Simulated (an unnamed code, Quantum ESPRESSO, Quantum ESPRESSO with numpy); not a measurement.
# Quantum ESPRESSO and the unnamed code on the carriers of BaCaS2 (invented, CuAu-ordered zincblende type), part 3 of 5

How far can the band-edge numbers of BaCaS2 (invented, CuAu-ordered zincblende type) be trusted? Compute them twice, with different programs.

Quantum ESPRESSO 7.5 and the unnamed code; DFT PBE, scalar-relativistic, plane waves, SG15 norm-conserving pseudopotentials (the session's first sound run).

So far. Step 2 (Ground state, Quantum ESPRESSO): At this level the gap is 2.47 eV on the k-mesh of the self-consistent run, which can miss the band edges.

**4. Effective masses, Quantum ESPRESSO**

Central differences along 13 directions give the curvature at each extremum. Two step lengths are used, which the caption names.

Contents of bands.in:

```
&CONTROL
  verbosity = 'high'
  calculation = 'bands'
  prefix      = 'x'
  outdir      = './tmp'
  pseudo_dir  = './pseudo'
/
&SYSTEM
  nbnd = 26
  ibrav       = 0
  nat         = 4
  ntyp        = 3
  ecutwfc     = 60.0
  occupations = 'fixed'
/
&ELECTRONS
  diago_full_acc = .true.
  diago_thr_init = 1.0d-9
  conv_thr         = 1.0d-12
  mixing_beta      = 0.7
  electron_maxstep = 100
/
ATOMIC_SPECIES
 Ca     40.0780  Ca.upf
 Ba    137.3270  Ba.upf
 S      32.0600  S.upf
CELL_PARAMETERS angstrom
     4.745840652    0.000000000    0.000000000
     0.000000000    4.745840652    0.000000000
     0.000000000    0.000000000    6.547623763
ATOMIC_POSITIONS crystal
 Ca     0.000000000   0.000000000   0.000000000
 Ba     0.500000000   0.500000000   0.500000000
 S      0.000000000   0.500000000   0.215389768
 S      0.500000000   0.000000000   0.784610232
K_POINTS crystal
 265
   0.000000000  0.000000000  0.000000000 1
   0.006042592  0.000000000  0.000000000 1
   0.000000000  0.006042592  0.000000000 1
   0.000000000  0.000000000  0.008336693 1
   0.004272758  0.004272758  0.000000000 1
   0.004272758 -0.004272758  0.000000000 1
   0.004272758  0.000000000  0.005894933 1
   0.004272758  0.000000000 -0.005894933 1
      [... 257 more points cut here ...]
```

The run is started by

```bash
$ OMP_NUM_THREADS=1 mpirun -n 4 pw.x -nk 4 -in bands.in > bands.out
```

Output:

```text
[banner, memory and clock lines left out]
Program PWSCF v.7.5

     Atomic positions and unit cell read from directory:
     ./tmp/x.save/

     Message from routine setup:
     using ibrav=0 with symmetry is DISCOURAGED, use correct ibrav instead

     G-vector sticks info

     bravais-lattice index     =            0
     lattice parameter (alat)  =       8.9683  a.u.
     unit-cell volume          =     995.1914 (a.u.)^3
     number of atoms/cell      =            4
     number of atomic types    =            3
     number of electrons       =        32.00
     number of Kohn-Sham states=           26
     kinetic-energy cutoff     =      60.0000  Ry
     charge density cutoff     =     240.0000  Ry
     Exchange-correlation= PBE
                           (   1   4   3   4   0   0   0)

     celldm(1)=   8.968339  celldm(2)=   0.000000  celldm(3)=   0.000000
     celldm(4)=   0.000000  celldm(5)=   0.000000  celldm(6)=   0.000000

     crystal axes: (cart. coord. in units of alat)
               a(1) = (   1.000000   0.000000   0.000000 )
               a(2) = (   0.000000   1.000000   0.000000 )
               a(3) = (   0.000000   0.000000   1.379655 )

     reciprocal axes: (cart. coord. in units 2 pi/alat)
               b(1) = (  1.000000  0.000000  0.000000 )
               b(2) = (  0.000000  1.000000  0.000000 )
               b(3) = (  0.000000  0.000000  0.724819 )

     PseudoPot. # 1 for Ca read from file:
     ./pseudo/Ca.upf
     Pseudo is Norm-conserving, Zval = 10.0
     Using radial grid of  602 points,  6 beta functions with:
                l(1) =   0
                l(2) =   0
                l(3) =   1
                l(4) =   1
                l(5) =   2
                l(6) =   2

     PseudoPot. # 2 for Ba read from file:
     ./pseudo/Ba.upf
     Pseudo is Norm-conserving, Zval = 10.0
     Using radial grid of  602 points,  8 beta functions with:
                l(1) =   0
                l(2) =   0
                l(3) =   1
                l(4) =   1
                l(5) =   2
                l(6) =   2
                l(7) =   3
                l(8) =   3

     PseudoPot. # 3 for S  read from file:
     ./pseudo/S.upf
     Pseudo is Norm-conserving, Zval =  6.0
     Using radial grid of  602 points,  4 beta functions with:
                l(1) =   0
                l(2) =   0
                l(3) =   1
                l(4) =   1

     atomic species   valence    mass     pseudopotential
     Ca               10.00    40.07800     Ca( 1.00)
     Ba               10.00   137.32700     Ba( 1.00)
     S                 6.00    32.06000     S ( 1.00)

      8 Sym. Ops. (no inversion) found

   Cartesian axes

     site n.     atom                  positions (alat units)
         1        Ca     tau(   1) = (   0.0000000   0.0000000   0.0000000  )
         2        Ba     tau(   2) = (   0.5000000   0.5000000   0.6898276  )
         3        S      tau(   3) = (   0.0000000   0.5000000   0.2971636  )
         4        S      tau(   4) = (   0.5000000   0.0000000   1.0824916  )

   Crystallographic axes

     site n.     atom                  positions (cryst. coord.)
         1        Ca     tau(   1) = (  0.0000000  0.0000000  0.0000000  )
         2        Ba     tau(   2) = (  0.5000000  0.5000000  0.5000000  )
         3        S      tau(   3) = (  0.0000000  0.5000000  0.2153898  )
         4        S      tau(   4) = (  0.5000000  0.0000000  0.7846102  )

     number of k points=   265
                       cart. coord. in units 2pi/alat
        k(    1) = (   0.0000000   0.0000000   0.0000000), wk =   0.0075472
        k(    2) = (   0.0060426   0.0000000   0.0000000), wk =   0.0075472
        k(    3) = (   0.0000000   0.0060426   0.0000000), wk =   0.0075472
        k(    4) = (   0.0000000   0.0000000   0.0060426), wk =   0.0075472
        k(    5) = (   0.0042728   0.0042728   0.0000000), wk =   0.0075472
        k(    6) = (   0.0042728  -0.0042728   0.0000000), wk =   0.0075472
        [...]

                       cryst. coord.
        k(    1) = (   0.0000000   0.0000000   0.0000000), wk =   0.0075472
        k(    2) = (   0.0060426   0.0000000   0.0000000), wk =   0.0075472
        k(    3) = (   0.0000000   0.0060426   0.0000000), wk =   0.0075472
        k(    4) = (   0.0000000   0.0000000   0.0083367), wk =   0.0075472
        k(    5) = (   0.0042728   0.0042728   0.0000000), wk =   0.0075472
        k(    6) = (   0.0042728  -0.0042728   0.0000000), wk =   0.0075472
        [...]

     Dense  grid:    62529 G-vectors     FFT dimensions: (  45,  45,  64)

     The potential is recalculated from file :
     ./tmp/x.save/charge-density

     Starting wfcs are random

     Band Structure Calculation
     Davidson diagonalization with overlap

     Computing kpt #:     1  of    67 on this pool

     Computing kpt #:     2  of    67 on this pool

     Computing kpt #:     3  of    67 on this pool
     c_bands:  2 eigenvalues not converged

     Computing kpt #:     4  of    67 on this pool

     Computing kpt #:     5  of    67 on this pool

     Computing kpt #:     6  of    67 on this pool

     Computing kpt #:     7  of    67 on this pool
     c_bands:  2 eigenvalues not converged

     Computing kpt #:     8  of    67 on this pool
     c_bands:  1 eigenvalues not converged

     Computing kpt #:     9  of    67 on this pool
     c_bands:  1 eigenvalues not converged

     Computing kpt #:    10  of    67 on this pool
     c_bands:  2 eigenvalues not converged

     Computing kpt #:    11  of    67 on this pool

     Computing kpt #:    12  of    67 on this pool

     Computing kpt #:    13  of    67 on this pool
     c_bands:  1 eigenvalues not converged

     Computing kpt #:    14  of    67 on this pool
     c_bands:  1 eigenvalues not converged

     Computing kpt #:    15  of    67 on this pool
     c_bands:  2 eigenvalues not converged

     Computing kpt #:    16  of    67 on this pool
     c_bands:  2 eigenvalues not converged

[...]
c_bands:  1 eigenvalues not converged

[...]
c_bands:  2 eigenvalues not converged

[...]
c_bands:  1 eigenvalues not converged

[...]
c_bands:  1 eigenvalues not converged

[...]
c_bands:  1 eigenvalues not converged

[...]
c_bands:  1 eigenvalues not converged

[...]
c_bands:  1 eigenvalues not converged

[...]
c_bands:  2 eigenvalues not converged

[...]
c_bands:  2 eigenvalues not converged

[...]
c_bands:  2 eigenvalues not converged

[...]
c_bands:  2 eigenvalues not converged

[...]
c_bands:  1 eigenvalues not converged

[...]
c_bands:  2 eigenvalues not converged

[...]
c_bands:  2 eigenvalues not converged

[...]
c_bands:  2 eigenvalues not converged

[...]
Computing kpt #:    60  of    67 on this pool

     Computing kpt #:    61  of    67 on this pool

     Computing kpt #:    62  of    67 on this pool

     Computing kpt #:    63  of    67 on this pool

     Computing kpt #:    64  of    67 on this pool

     Computing kpt #:    65  of    67 on this pool

     Computing kpt #:    66  of    67 on this pool

     Computing kpt #:    67  of    67 on this pool

     ethr =  1.00E-09,  avg # of iterations = 93.4

     End of band structure calculation

          k = 0.0000 0.0000 0.0000 (  7767 PWs)   bands (ev):

   -36.1379 -22.8040 -17.2160 -17.1317 -17.1317  -8.5171  -8.0659  -8.0659
    -7.0098  -6.1907   1.8383   2.4485   2.4485   2.5255   2.8662   2.8662
     5.8803   6.5094   7.9068   8.2512   8.5000   9.3365   9.3365   9.5047
    10.1563  10.1734

          k = 0.0060 0.0000 0.0000 (  7763 PWs)   bands (ev):

   -36.1379 -22.8040 -17.2160 -17.1317 -17.1317  -8.5171  -8.0661  -8.0659
    -7.0096  -6.1907   1.8384   2.4483   2.4486   2.5256   2.8661   2.8662
     5.8810   6.5094   7.9068   8.2509   8.4998   9.3349   9.3371   9.5059
    10.1561  10.1735

          k = 0.0000 0.0060 0.0000 (  7763 PWs)   bands (ev):

   -36.1379 -22.8040 -17.2160 -17.1317 -17.1317  -8.5171  -8.0661  -8.0659
    -7.0096  -6.1907   1.8384   2.4483   2.4486   2.5256   2.8661   2.8662
     5.8810   6.5094   7.9068   8.2509   8.4998   9.3349   9.3371   9.5059
    10.1561  10.1738

          k = 0.0000 0.0000 0.0060 (  7763 PWs)   bands (ev):

   -36.1379 -22.8040 -17.2160 -17.1317 -17.1317  -8.5172  -8.0659  -8.0659
    -7.0096  -6.1907   1.8383   2.4485   2.4485   2.5252   2.8662   2.8662
     5.8809   6.5095   7.9070   8.2514   8.4998   9.3367   9.3367   9.5044
    10.1565  10.1735

     [... levels at further points cut ...]
          k = 0.0349-0.0349-0.3973 (  7816 PWs)   bands (ev):

   -36.1379 -22.8037 -17.2158 -17.1320 -17.1320  -8.5734  -8.0745  -8.0676
    -6.8038  -6.3175   1.9125   2.1484   2.3982   2.4107   2.8854   2.8882
     6.9036   7.1934   7.3281   8.5173   8.6745   9.0129   9.5355   9.7941
     9.8510  10.1430

     XML data file, pseudopotentials, collected wavefunctions
```

Numbers from this step:

```yaml
gap: 2.469 eV
least_direct_gap_at_the_extrema: 3.014 eV
```

Principal masses from central differences at 0.008 and 0.03 1/Å; none where several bands meet, where no mass tensor could be fitted or where the gap at the point is too small for a parabola; 0.04 and 0.08 1/Å away from Γ, extrapolated to zero step, since the plane-wave count jumps with k. Band extrema:

| band | point | k1 | k2 | k3 | valleys in the zone | degeneracy | E - E_VBM (eV) | direct gap there (eV) | m1 (m_e) | m2 (m_e) | m3 (m_e) | DOS mass of one valley (m_e) | conductivity mass (m_e) | non-parabolicity (1/eV) |
| --- | --- | --- | --- | --- | --- | --- | --- | --- | --- | --- | --- | --- | --- | --- |
| conduction | Γ | 0 | 0 | 0 | 1 | 1 | 2.469 | 3.014 | 0.391 | 0.391 | 0.402 | 0.395 | 0.395 | - |
| conduction | A | 0.5 | 0.5 | 0.5 | 1 | 2 | 3.224 | 3.705 | - | - | - | - | - | - |
| conduction | (0.31,-0.5,0) | 0.3131 | 0.5 | 0 | 4 | 1 | 3.245 | 3.348 | 0.949 | 1.59 | 3.44 | 1.73 | 1.52 | - |
| valence | M | 0.5 | 0.5 | 0 | 1 | 1 | 0 | 3.331 | 0.888 | 2.17 | 2.17 | 1.61 | 1.46 | - |
| valence | Z | 0 | 0 | 0.5 | 1 | 2 | -0.5218 | 4.061 | - | - | - | - | - | - |

Cartesian directions of the cell. Directional masses, by row:

| band | point | branch from the edge | offset from the edge (eV) | m along 100 (m_e) | m along 010 (m_e) | m along 001 (m_e) | m along 110 (m_e) | m along 101 (m_e) | m along 011 (m_e) | m along 111 (m_e) |
| --- | --- | --- | --- | --- | --- | --- | --- | --- | --- | --- |
| conduction | Γ | 1 | 0 | 0.391 | 0.391 | 0.402 | 0.391 | 0.396 | 0.396 | 0.395 |
| conduction | A | 1 | 0 | 0.781 | 0.781 | 3.29 | 0.791 | 1.26 | 1.26 | 1.06 |
| conduction | A | 2 | 0 | 0.699 | 0.699 | 3.29 | 0.691 | 1.15 | 1.15 | 0.935 |
| conduction | (0.31,-0.5,0) | 1 | 0 | 0.948 | 3.44 | 1.59 | 1.49 | 1.19 | 2.17 | 1.52 |
| valence | M | 1 | 0 | 2.17 | 2.17 | 0.888 | 2.17 | 1.26 | 1.26 | 1.46 |
| valence | Z | 1 | 0 | 6.74 | 6.74 | 17.6 | 11.4 | 9.71 | 9.71 | 13 |
| valence | Z | 2 | 0 | 6.35 | 6.35 | 17.6 | 4.61 | 9.37 | 9.37 | 6.1 |

The refined gap is 2.469 eV, within a few meV of the value on the ground-state mesh. Spin–orbit coupling is left out, and with these heavy atoms it can move the edges and change the masses.

**5. Transport from the interpolated bands, Quantum ESPRESSO**

The bands are interpolated by star functions and summed on a fine mesh. With rigid bands and one relaxation time τ, the Seebeck coefficient is free of τ and the conductivities scale with it.

This step: DFT PBE, scalar-relativistic, plane waves, SG15 norm-conserving pseudopotentials (Quantum ESPRESSO with numpy post-processing).

This step gave:

* hole density-of-states mass at 300 K: 1.69 m_e, all valleys
* electron density-of-states mass at 300 K: 0.406 m_e, all valleys; rough where light
* gap used: 2.469 eV

Mean of the diagonal. The Seebeck coefficient by n-type doping:

| n-type doping (cm^-3) | 300 K (μV/K) | 600 K (μV/K) | 900 K (μV/K) |
| --- | --- | --- | --- |
| 1.0e17 | -575 | -666 | -720 |
| 1.0e18 | -378 | -468 | -521 |
| 3.0e18 | -286 | -374 | -427 |
| 1.0e19 | -190 | -273 | -325 |
| 3.0e19 | -115 | -187 | -235 |
| 1.0e20 | -56.9 | -105 | -145 |
| 3.0e20 | -26.1 | -52.4 | -85.8 |
| 1.0e21 | -22 | -49.7 | -79.8 |

Mean of the diagonal. Seebeck coefficient against p-type doping:

| p-type doping (cm^-3) | 300 K (μV/K) | 600 K (μV/K) | 900 K (μV/K) |
| --- | --- | --- | --- |
| 1.0e17 | 756 | 852 | 911 |
| 1.0e18 | 558 | 654 | 713 |
| 3.0e18 | 464 | 559 | 618 |
| 1.0e19 | 361 | 456 | 515 |
| 3.0e19 | 270 | 362 | 421 |
| 1.0e20 | 176 | 262 | 319 |
| 3.0e20 | 105 | 178 | 230 |
| 1.0e21 | 53.6 | 102 | 144 |

Settings: bands on 12×12×10 points, 1098 star functions (5 a point), sums on 72×72×55; no shift of the gap.

**6. Deformation potentials, Quantum ESPRESSO**

Levels of different cells share no zero. Differences between bands need none; single edges are taken against the potential at the nuclei and a deep semicore band.

This step gave:

* modulus for uniform scaling (Voigt): 32.7 GPa
* conduction volume potential: 2.629 eV, from the deepest semicore band
* valence volume potential: 3.459 eV, from the deepest semicore band
* longitudinal constants: 44.5, 44.5, 31.4 GPa, along x, y and z of the run's Cartesian frame, ions relaxed
* effective acoustic potentials: 2.54, 3.32 eV, electrons and holes, as the scattering model takes them: the volume part, with a shear part where a uniaxial potential or b and d were obtained; below cubic symmetry the r.m.s. over the strain directions that were run, each counted once
* bulk modulus: 31.4 GPa
* volume deformation potential of the gap: -0.831 eV, dE_gap/dlnV
* pressure coefficient of the gap: 17.9 meV/GPa

Central differences at +-0.01; hydro per unit volume strain; mean over a degenerate set; potential at the nuclei: smooth potential under a Gaussian of 0.2 Å, mean over atoms; neither reference gives absolute potentials. Deformation, by row:

| strain | band | point | kx (Å⁻¹) | ky (Å⁻¹) | kz (Å⁻¹) | dE/d(strain), from the electrostatic potential at the nuclei (eV) | the same from the deepest semicore band (eV) | lowest branch less the mean (eV) | highest branch less the mean (eV) |
| --- | --- | --- | --- | --- | --- | --- | --- | --- | --- |
| hydro | conduction | Γ | 0 | 0 | 0 | 0.54 | 2.629 | - | - |
| hydro | valence | M | -0.662 | -0.662 | 0 | 1.37 | 3.459 | - | - |
| xx | conduction | Γ | 0 | 0 | 0 | 0.543 | 2.866 | - | - |
| xx | valence | M | -0.662 | -0.662 | 0 | 1.534 | 3.857 | - | - |
| zz | conduction | Γ | 0 | 0 | 0 | 0.533 | 2.162 | - | - |
| zz | valence | M | -0.662 | -0.662 | 0 | 1.052 | 2.681 | - | - |

One per cent more volume, by uniform scaling, moves the gap of 2.47 eV by -8 meV.

(Continued in part 4 of 5.)

[Launcher and loader lines and one remark on files are left out of these logs.]

[Logs are printed without paths, hosts, clocks, repeated set-up lines and the standing remarks that a program may print on its own settings, such as how far it seeks lower states.]

[Hosts, paths, dates, database ids (printed as entryN), source tags and the programs' standing remarks are cut or masked in the printed files.]
